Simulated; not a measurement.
# k-point convergence of GW for TeMoS (2H monolayer (Janus))

Wanted: mesh convergence of the gap correction in TeMoS (2H monolayer (Janus)).

Program: an electronic-structure code. Level of theory: G0W0 on PBE, plane waves, PAW. Results are calculated unless marked as measured.

## 1. Set-up

The cell holds 3 atoms: 1 Mo, 1 S and 1 Te. Its edges and angles: a = 3.367 Å, b = 3.367 Å, c = 30.000 Å, α = 90.0°, β = 90.0°, γ = 120.0°. Vacuum lies along c.

Structure file:

```cif
data_structure
_symmetry_space_group_name_H-M 'P 1'
_symmetry_Int_Tables_number 1
_cell_length_a 3.3672
_cell_length_b 3.3672
_cell_length_c 30.0000
_cell_angle_alpha 90.000
_cell_angle_beta 90.000
_cell_angle_gamma 120.000
_cell_volume 294.57
loop_
_atom_site_label
_atom_site_type_symbol
_atom_site_fract_x
_atom_site_fract_y
_atom_site_fract_z
_atom_site_occupancy
Mo1 Mo 0.33333 0.66667 0.50720 1
S2 S 0.66667 0.33333 0.55625 1
Te3 Te 0.66667 0.33333 0.44375 1
```

The structure was relaxed with PBE. The runs that relaxed it are not among those shown. Spin-orbit coupling is left out unless a step names it. The default PAW set here is soft_2. Its files were made with PBE. The Coulomb interaction is cut off across the vacuum.

## 2. The 3×3×1 mesh

G0W0 replaces the xc potential by the self-energy, built once from these orbitals. Only a window of levels is corrected, while the sums run over the empty bands that the input names.

File input.yaml:

```yaml
crystal:
  lattice:
    - [3.3671754282, 0.0, 0.0]
    - [-1.6835877141, 2.9160594598, 0.0]
    - [0.0, 0.0, 30.0]
  atoms:
    - { symbol: Mo, position: [0.3333333333, 0.6666666667, 0.5072013274] }
    - { symbol: S, position: [0.6666666667, 0.3333333333, 0.5562519844] }
    - { symbol: Te, position: [0.6666666667, 0.3333333333, 0.4437480156] }
  periodic: [true, true, false]
kpoints:
  mp_grid: { grid: [3, 3, 1] }
hamiltonian:
  xc: pbe
scf:
  occupations: { method: fixed }
gw:
  n_empty_bands: 358
  ecut_chi: 66.0
  qp_bands: [v2, c2]
  qp_kpoints: band_edges
  screening: { model: contour_deformation }
```

On the command line:

```
$ dft run input.yaml --threads 3 --pin off --max-ram 92160MiB --backend cuda --events-out ev --progress --plain --runs-dir out --devices 1 --max-vram 13GiB
```

Numbers of over 12 decimals in the logs are rounded to 6 here.

Log:

```text
GPUs: using 1 of 1 available (devices: 1).
Engine: dft, x86_64-unknown-linux-gnu
Pseudopotentials: kind: paw
Pseudopotential: Mo, paw, valence charge 14, recommended cutoff 420 eV (normal), Mo.paw
Pseudopotential: S, paw, valence charge 6, recommended cutoff 420 eV (normal), S.paw
Pseudopotential: Te, paw, valence charge 16, recommended cutoff 420 eV (normal), Te.paw
Functional definition: PBE
  parameter kappa = 0.804
  parameter beta = 0.066725
  exchange = pbe_x(kappa = kappa, mu = beta*pi^2/3)
  correlation = pbe_c(beta = beta)
device memory: the entry about to start is reckoned to put 2.4 GiB on a device that reports 33.4 GiB free (of which the cap on the GPU budget leaves the run 13.0 GiB)
GPU FFT provider: cuFFT
GPU libraries: cuBLAS 13.8.2, cuFFT 12.4.0, cuSOLVER 12.3.4
Crystal: 3 atoms, lattice volume = 294.567 Å³
Basis set: ecut = 420 eV, 5825 PW (Γ)
Bands: 22, of which v1, the nominal top of the filled ones, is band 18 counted from 1 (17 counted from 0)
Symmetry: 6 space group operations
Space group: P3m1 (ITA 156), of the structure as read, at distance tolerance 6.7e-5 Å
k-points: 3 of 9 (time reversal used)
Non-local potential: Mo, projectors of the file, l = 0: 3, l = 1: 2, l = 2: 2, l = 3: 1
Non-local potential: S, projectors of the file, l = 0: 2, l = 1: 2, l = 2: 2
Non-local potential: Te, projectors of the file, l = 0: 2, l = 1: 2, l = 2: 2, l = 3: 2
PAW form: soft (Blöchl's): semilocal exchange-correlation on the pseudo side does not see the compensation charge
PAW one-centre angular grid: Mo, 590 points (default); XC on 64 Gauss nodes
PAW one-centre angular grid: S, 110 points (default); XC on 64 Gauss nodes
PAW one-centre angular grid: Te, 590 points (default); XC on 64 Gauss nodes
Initial density: superposition of atomic densities (neutral atoms: chi_scale 0, normalization atom), corrected by the library's trained network
Initial wavefunctions: pseudopotential atomic-orbital guess
GPU buffer pool allocated for 124416 grid points (all kernels)
GPU transforms: local potential and band sums: pruned to the plane-wave sphere, on 24×24×216
Functional: x = pbe(κ = 0.804, μ = 0.219515), c = pbe(β = 0.066725)
SCF iter   1: F=—  HF=-12839.659348 eV  |F-HF|=—  |Δ(HF+E_count)|=         —  Δρ=4.49e-3  dr2=8.65e-2  ethr=1.77e-3  ⟨swp⟩=8.3  Hψ=384  notcnv=0  defer=6
preconditioner: auto → Resta (q_TF=auto, 1.922 Å⁻¹)  ε∞=2.5  [insulator: Δε(μ)=0.997 eV  Ē_g=7.379 eV  n_scr=18 (ndim 8)  ℏωp=9.2 eV  f_vac=0.755  ε∞_Penn≈2.5  vacuum switching on, ρ_ref=3.9e-3 e/Å³]
SCF iter   2: F=—  HF=-12839.667141 eV  |F-HF|=—  |Δ(HF+E_count)|=   7.79e-3  Δρ=3.97e-3  dr2=1.42e-1  ethr=2.40e-4  ⟨swp⟩=4.0  Hψ=158  notcnv=0  defer=6
SCF iter   3: F=—  HF=-12839.652975 eV  |F-HF|=—  |Δ(HF+E_count)|=   1.42e-2  Δρ=1.61e-3  dr2=9.33e-3  ethr=2.40e-4  ⟨swp⟩=3.0  Hψ=103  notcnv=0  defer=6
SCF iter   4: F=—  HF=-12839.654018 eV  |F-HF|=—  |Δ(HF+E_count)|=   1.04e-3  Δρ=7.39e-4  dr2=7.17e-3  ethr=2.59e-5  ⟨swp⟩=4.0  Hψ=119  notcnv=0  defer=6
SCF iter   5: F=—  HF=-12839.653727 eV  |F-HF|=—  |Δ(HF+E_count)|=   2.91e-4  Δρ=2.83e-4  dr2=1.28e-4  ethr=1.99e-5  ⟨swp⟩=3.0  Hψ=93  notcnv=0  defer=6
SCF iter   6: F=—  HF=-12839.653905 eV  |F-HF|=—  |Δ(HF+E_count)|=   1.78e-4  Δρ=1.17e-4  dr2=3.61e-5  ethr=3.57e-7  ⟨swp⟩=3.3  Hψ=145  notcnv=0  defer=6
SCF iter   7: F=—  HF=-12839.653898 eV  |F-HF|=—  |Δ(HF+E_count)|=   6.68e-6  Δρ=2.61e-5  dr2=2.28e-6  ethr=1.00e-7  ⟨swp⟩=3.3  Hψ=137  notcnv=0  defer=6
SCF iter   8: F=—  HF=-12839.653899 eV  |F-HF|=—  |Δ(HF+E_count)|=   5.11e-7  Δρ=1.22e-5  dr2=5.45e-7  ethr=6.34e-9  ⟨swp⟩=3.3  Hψ=133  notcnv=0  defer=6
SCF iter   9: F=-12839.653899 eV  HF=-12839.653899 eV  |F-HF|=2.90e-8  |Δ(HF+E_count)|=   1.09e-7  Δρ=2.77e-6  dr2=3.78e-8  ethr=2.78e-10  ⟨swp⟩=9.0  Hψ=437  notcnv=0
SCF 1 converged in 9 iterations: F = -12839.653899 eV  dr2 = 3.78e-8
[...]
device memory: the entry about to start is reckoned to put 3.3 GiB on a device that reports 33.3 GiB free (of which the cap on the GPU budget leaves the run 13.0 GiB)
NSCF: frozen V_eff on 3 k-points
[...]
device memory: the entry about to start is reckoned to put 6.0 GiB on a device that reports 33.3 GiB free (of which the cap on the GPU budget leaves the run 13.0 GiB)
NSCF: frozen V_eff on 3 k-points
G₀W₀ screening: q 1/3
[... further progress lines ...]
device memory: the entry about to start is reckoned to put 0.7 GiB on a device that reports 40.1 GiB free (of which the cap on the GPU budget leaves the run 13.0 GiB)
NSCF: frozen V_eff on 1 k-points
SCF converged after 9 iterations
Free energy (F): -12839.653899 eV
Harris-Foulkes:  -12839.653899 eV  (|F-HF|=2.90e-8)
Internal energy: -12839.653899 eV  (E = F + TS)
E sigma→0 (E₀):  -12839.653899 eV
Fermi energy:    -5.075159 eV
--- Per-component energies (eV) ---
  E_band       = -974.086281
  E_kinetic    = 728.691364
  E_local      = -73001.705339  (includes V_loc(G=0)·N_el)
  E_nonlocal   = -138.459143
  E_hartree    = 36193.640272
  E_xc         = -404.936007
  E_vxc        = -420.680790  (∫ρ·V_xc dr)
  E_paw        = -8464.203060  (= ΣΔE_a)
  E_vpaw       = -529.209167  (= ΣTr[D̂ρ^β])
  E_aug_tail   = -0.000132  (compensation charges beyond the density's cutoff)
  E_ewald      = 32247.318145
  E_smearing   = -0.000000  (= −TS)
  E_closure    = 0.000000  (closes the sum)
  Σ components = -12839.653899   (vs F -12839.653899, Δ=0.00e0)
--- Band table (eV) ---
  k-point 0: bands = [... 14 lower, -7.6751, -6.1195, -6.1195, -5.0752, -2.6288, -2.6288, -1.6785, -1.6785]
  k-point 1: bands = [... 14 lower, -7.9728, -7.1518, -6.1013, -6.0056, -3.7620, -3.3142, -2.1965, -1.5341]
  k-point 2: bands = [... 14 lower, -8.5766, -8.2960, -7.2246, -5.4193, -4.0443, -3.0035, -2.2859, -1.0400]
--- G₀W₀: contour deformation, 7 samples at zero and on the imaginary axis and 1 off it, 9 q-points, 358 empty bands' worth ---
  eigenvalues of the whole cell's RPA ε∞ on this k-mesh (on a slab, of 1 + 4πα/V) = 1.1835, 5.1543, 5.1543; static W/v taken at q = 0 is 0.393776
  bands read: the sum over 376 bands ends inside a degenerate multiplet in 1 slot, whose members it reads at an even weight; the widest, k=0: bands 376 to 377 (counted from 1) at 1/2 each
  gw.qp_kpoints: band_edges: 3 of 3 stored k-points solved, in 1 pass; an edge of the gap read off the rows below is read off those points alone
    ik  band        ε_KS         Σx   Σc(E_QP)       V_xc       Z   E_QP_lin       E_QP  E_QP is
     0    17     -6.1195   -20.0259     1.3484   -18.8703  0.6781    -5.9284    -5.9267  root
     0    18     -5.0752   -18.0504     0.9836   -17.1352  0.6801    -5.0070    -5.0068  root
     0    19     -2.6288   -13.6283    -4.1242   -18.3391  0.6710    -2.0170    -2.0421  root
     0    20     -2.6288   -13.6283    -4.1242   -18.3391  0.6710    -2.0170    -2.0421  root
     1    17     -6.1013   -18.5577     1.5384   -17.0605  0.6860    -6.0601    -6.0600  root
     1    18     -6.0056   -18.2835     1.4493   -16.8698  0.6694    -5.9702    -5.9700  root
     1    19     -3.7620   -13.5670    -3.9006   -17.9820  0.6835    -3.2302    -3.2476  root
     1    20     -3.3142   -14.7663    -4.0035   -19.3719  0.6752    -2.6845    -2.7120  root
     2    17     -7.2246   -18.8524     2.3903   -16.4251  0.6868    -7.2623    -7.2616  root
     2    18     -5.4193   -18.7062     0.8628   -17.9976  0.6801    -5.2662    -5.2652  root
     2    19     -4.0443   -15.0487    -4.2426   -19.9410  0.6676    -3.3633    -3.3947  root
     2    20     -3.0035   -13.3851    -4.0292   -17.9456  0.6841    -2.4530    -2.4723  root
```

Wall time 18 s (1 × NVIDIA H100 80GB HBM3 (shared by 6 runs) with 3 threads of AMD EPYC 7R13 (Zen 3), shared host); peak memory 1.3 GiB; 18 s of CPU time.

Numbers from this step:

* bands summed: 376
* plane waves in the screening matrix: 351
* q-points in the mesh: 9
* G0W0 gap on the mesh: 1.612 eV
* k of the valence top: 0, 0, 0
* k of the conduction bottom: 0.3333, 0.3333, 0
* starting gap on the mesh: 1.031 eV
* Z at the valence top: 0.6801
* Z at the conduction bottom: 0.6676
* least direct G0W0 gap on the computed points: 1.871 eV

The gap on the mesh goes from 1.03 eV to 1.61 eV, a correction of +0.58 eV. Between the two edge states, bare exchange in place of the xc potential would open the gap by 5.81 eV, and correlation takes back 5.23 eV.

## 3. The 6×6×1 mesh

Only the mesh changes. It samples the long-range screening, which converges on its own terms.

input.yaml, as its differences from that of step 2:

```diff
@@ -11,3 +11,3 @@
 kpoints:
-  mp_grid: { grid: [3, 3, 1] }
+  mp_grid: { grid: [6, 6, 1] }
 hamiltonian:
```

Log:

```text
GPUs: using 1 of 1 available (devices: 1).
[...]
GPU FFT provider: cuFFT
GPU libraries: cuBLAS 13.8.2, cuFFT 12.4.0, cuSOLVER 12.3.4
Crystal: 3 atoms, lattice volume = 294.567 Å³
Basis set: ecut = 420 eV, 5825 PW (Γ)
Bands: 22, of which v1, the nominal top of the filled ones, is band 18 counted from 1 (17 counted from 0)
[... 1 set-up line as in the run before ...]
[...]
k-points: 7 of 36 (time reversal used)
[...]
GPU buffer pool allocated for 124416 grid points (all kernels)
[...]
SCF iter   1: F=—  HF=-12839.561710 eV  |F-HF|=—  |Δ(HF+E_count)|=         —  Δρ=2.62e-3  dr2=2.56e-2  ethr=1.77e-3  ⟨swp⟩=7.7  Hψ=859  notcnv=0  defer=13
[...]
SCF iter   8: F=-12839.568852 eV  HF=-12839.568851 eV  |F-HF|=2.47e-7  |Δ(HF+E_count)|=   5.05e-7  Δρ=4.80e-6  dr2=7.08e-8  ethr=2.78e-10  ⟨swp⟩=12.3  Hψ=898  notcnv=0
SCF 1 converged in 8 iterations: F = -12839.568852 eV  dr2 = 7.08e-8
[...]
0    17     -6.1738   -19.8415     1.0354   -18.9412  0.6988    -6.0393    -6.0387  root
     0    18     -5.1120   -17.9993     0.8445   -17.1634  0.6996    -5.1034    -5.1034  root
     0    19     -2.6679   -13.7931    -3.9020   -18.3473  0.6900    -1.9941    -2.0157  root
     0    20     -2.6679   -13.7931    -3.9020   -18.3473  0.6900    -1.9941    -2.0157  root
     1    17     -6.3894   -19.4558     1.1897   -18.3473  0.6947    -6.3085    -6.3083  root
     1    18     -5.3689   -18.4772     1.1023   -17.3869  0.6972    -5.3569    -5.3569  root
     1    19     -3.3034   -12.9044    -3.6134   -17.0863  0.7132    -2.7190    -2.7349  root
     1    20     -2.7961   -13.4857    -4.0656   -18.1992  0.6955    -2.1273    -2.1481  root
[...]
6    17     -7.2280   -18.9091     2.3030   -16.4615  0.6869    -7.3733    -7.3726  root
     6    18     -5.5130   -18.3779     0.4149   -18.0759  0.7006    -5.4005    -5.4002  root
     6    19     -4.1124   -15.6413    -3.6163   -19.9679  0.6926    -3.3807    -3.4021  root
     6    20     -3.0357   -13.3629    -3.9268   -17.9336  0.7023    -2.3709    -2.3919  root
[key lines of the parts left out:]
SCF converged after 8 iterations
Free energy (F): -12839.568852 eV
Fermi energy:    -5.111992 eV
```

Wall time 42 s (1 × NVIDIA H100 80GB HBM3 (shared by 6 runs) with 3 threads); peak memory 1.6 GiB; 46 s of CPU time.

Numbers from this step:

* bands summed: 376
* plane waves in the screening matrix: 351
* q-points in the mesh: 36
* G0W0 gap on the mesh: 1.701 eV
* k of the valence top: 0, 0, 0
* k of the conduction bottom: 0.3333, 0.3333, 0
* starting gap on the mesh: 0.9995 eV
* Z at the valence top: 0.6996
* Z at the conduction bottom: 0.6926
* least direct G0W0 gap on the computed points: 1.998 eV

Against the run with 3×3×1 mesh, 358 empty bands, screening to 66 eV, the gap moves by +0.09 eV, while the start moved by −0.03 eV.

## 4. The 9×9×1 mesh

input.yaml, as its differences from that of step 3:

```diff
@@ -11,3 +11,3 @@
 kpoints:
-  mp_grid: { grid: [6, 6, 1] }
+  mp_grid: { grid: [9, 9, 1] }
 hamiltonian:
```

Log:

```text
GPUs: using 1 of 1 available (devices: 1).
[...]
GPU FFT provider: cuFFT
GPU libraries: cuBLAS 13.8.2, cuFFT 12.4.0, cuSOLVER 12.3.4
Crystal: 3 atoms, lattice volume = 294.567 Å³
Basis set: ecut = 420 eV, 5825 PW (Γ)
Bands: 22, of which v1, the nominal top of the filled ones, is band 18 counted from 1 (17 counted from 0)
[... 1 set-up line as in the run before ...]
[...]
k-points: 12 of 81 (time reversal used)
[...]
1    20     -2.6034   -14.0078    -3.9577   -18.6158  0.6837    -1.9309    -1.9531  root
[...]
11    17     -7.2280   -18.9188     2.3006   -16.4612  0.6887    -7.3858    -7.3849  root
    11    18     -5.5134   -18.3133     0.3486   -18.0757  0.7026    -5.4028    -5.4025  root
    11    19     -4.1117   -15.7072    -3.5465   -19.9677  0.6948    -3.3781    -3.3976  root
    11    20     -3.0355   -13.3605    -3.9165   -17.9333  0.7038    -2.3575    -2.3792  root
[key lines of the parts left out:]
SCF converged after 8 iterations
Free energy (F): -12839.569669 eV
Fermi energy:    -5.111314 eV
```

Wall time 71 s (1 × NVIDIA H100 80GB HBM3 (shared by 6 runs) with 3 threads); peak memory 1.9 GiB; 1.9 min of CPU time.

Numbers from this step:

```yaml
bands_summed: 376
plane_waves_in_the_screening_matrix: 351
g0w0_gap_on_the_mesh: 1.712 eV
k_of_the_valence_top: 0, 0, 0
k_of_the_conduction_bottom: 0.3333, 0.3333, 0
starting_gap_on_the_mesh: 0.9997 eV
least_direct_g0w0_gap_on_the_computed_points: 2.005 eV
```

Against the run with 6×6×1 mesh, 358 empty bands, screening to 66 eV, the gap moves by +0.011 eV.

## 5. The meshes together

Times are wall times on 1 × NVIDIA H100 80GB HBM3 (shared by 6 runs) with 3 threads of AMD EPYC 7R13 (Zen 3), shared host, good to a factor of about two.

```tsv
mesh	points	irreducible	start (eV)	G0W0 (eV)	shift (eV)	mean of 1 + 4πα/V (set by the cell height)	time
3×3×1	9	3	1.031	1.612	+0.581	3.83	18 s
6×6×1	36	7	1.000	1.701	+0.702	3.65	42 s
9×9×1	81	12	1.000	1.712	+0.712	3.61	71 s
```

## 6. Summary of results

- 3×3×1: 1.612 eV (shift +0.581)
- 6×6×1: 1.701 eV (shift +0.702)
- 9×9×1: 1.712 eV (shift +0.712)
- settings: PBE start, 358 empty bands, 66 eV

**Reading.** The shift is +0.58 eV on 3×3×1 and +0.71 eV on 9×9×1; the last step moves it by +0.011 eV. The mean of 1 + 4πα/V (set by the cell height) ranges from 3.61 to 3.83 and ends at 3.61. From 9 to 81 points the time grows 3.9-fold. Bands and cutoff are modest here, so the values stand off the basis limit. The mesh in the plane is coarse for a sheet; gap and any exciton binding can still move on denser ones. The many-body steps are scalar-relativistic: spin-orbit coupling is not in them.

[Paths, hosts, dates, memory and timing lines, banners, echoed tables and standing remarks are left out of the program output.]

[Logs are printed without paths, hosts, clocks, repeated set-up lines and the standing remarks that a program may print on its own settings, such as how far it seeks lower states.]

[Runs of the session that timed out or met a known fault of the program may be left out.]

[Cells called generated may have been cut or substituted from an entry of the Crystallography Open Database or the Materials Project.]

[Hosts, paths, dates, database ids (printed as entryN), source tags and the programs' standing remarks are cut or masked in the printed files.]
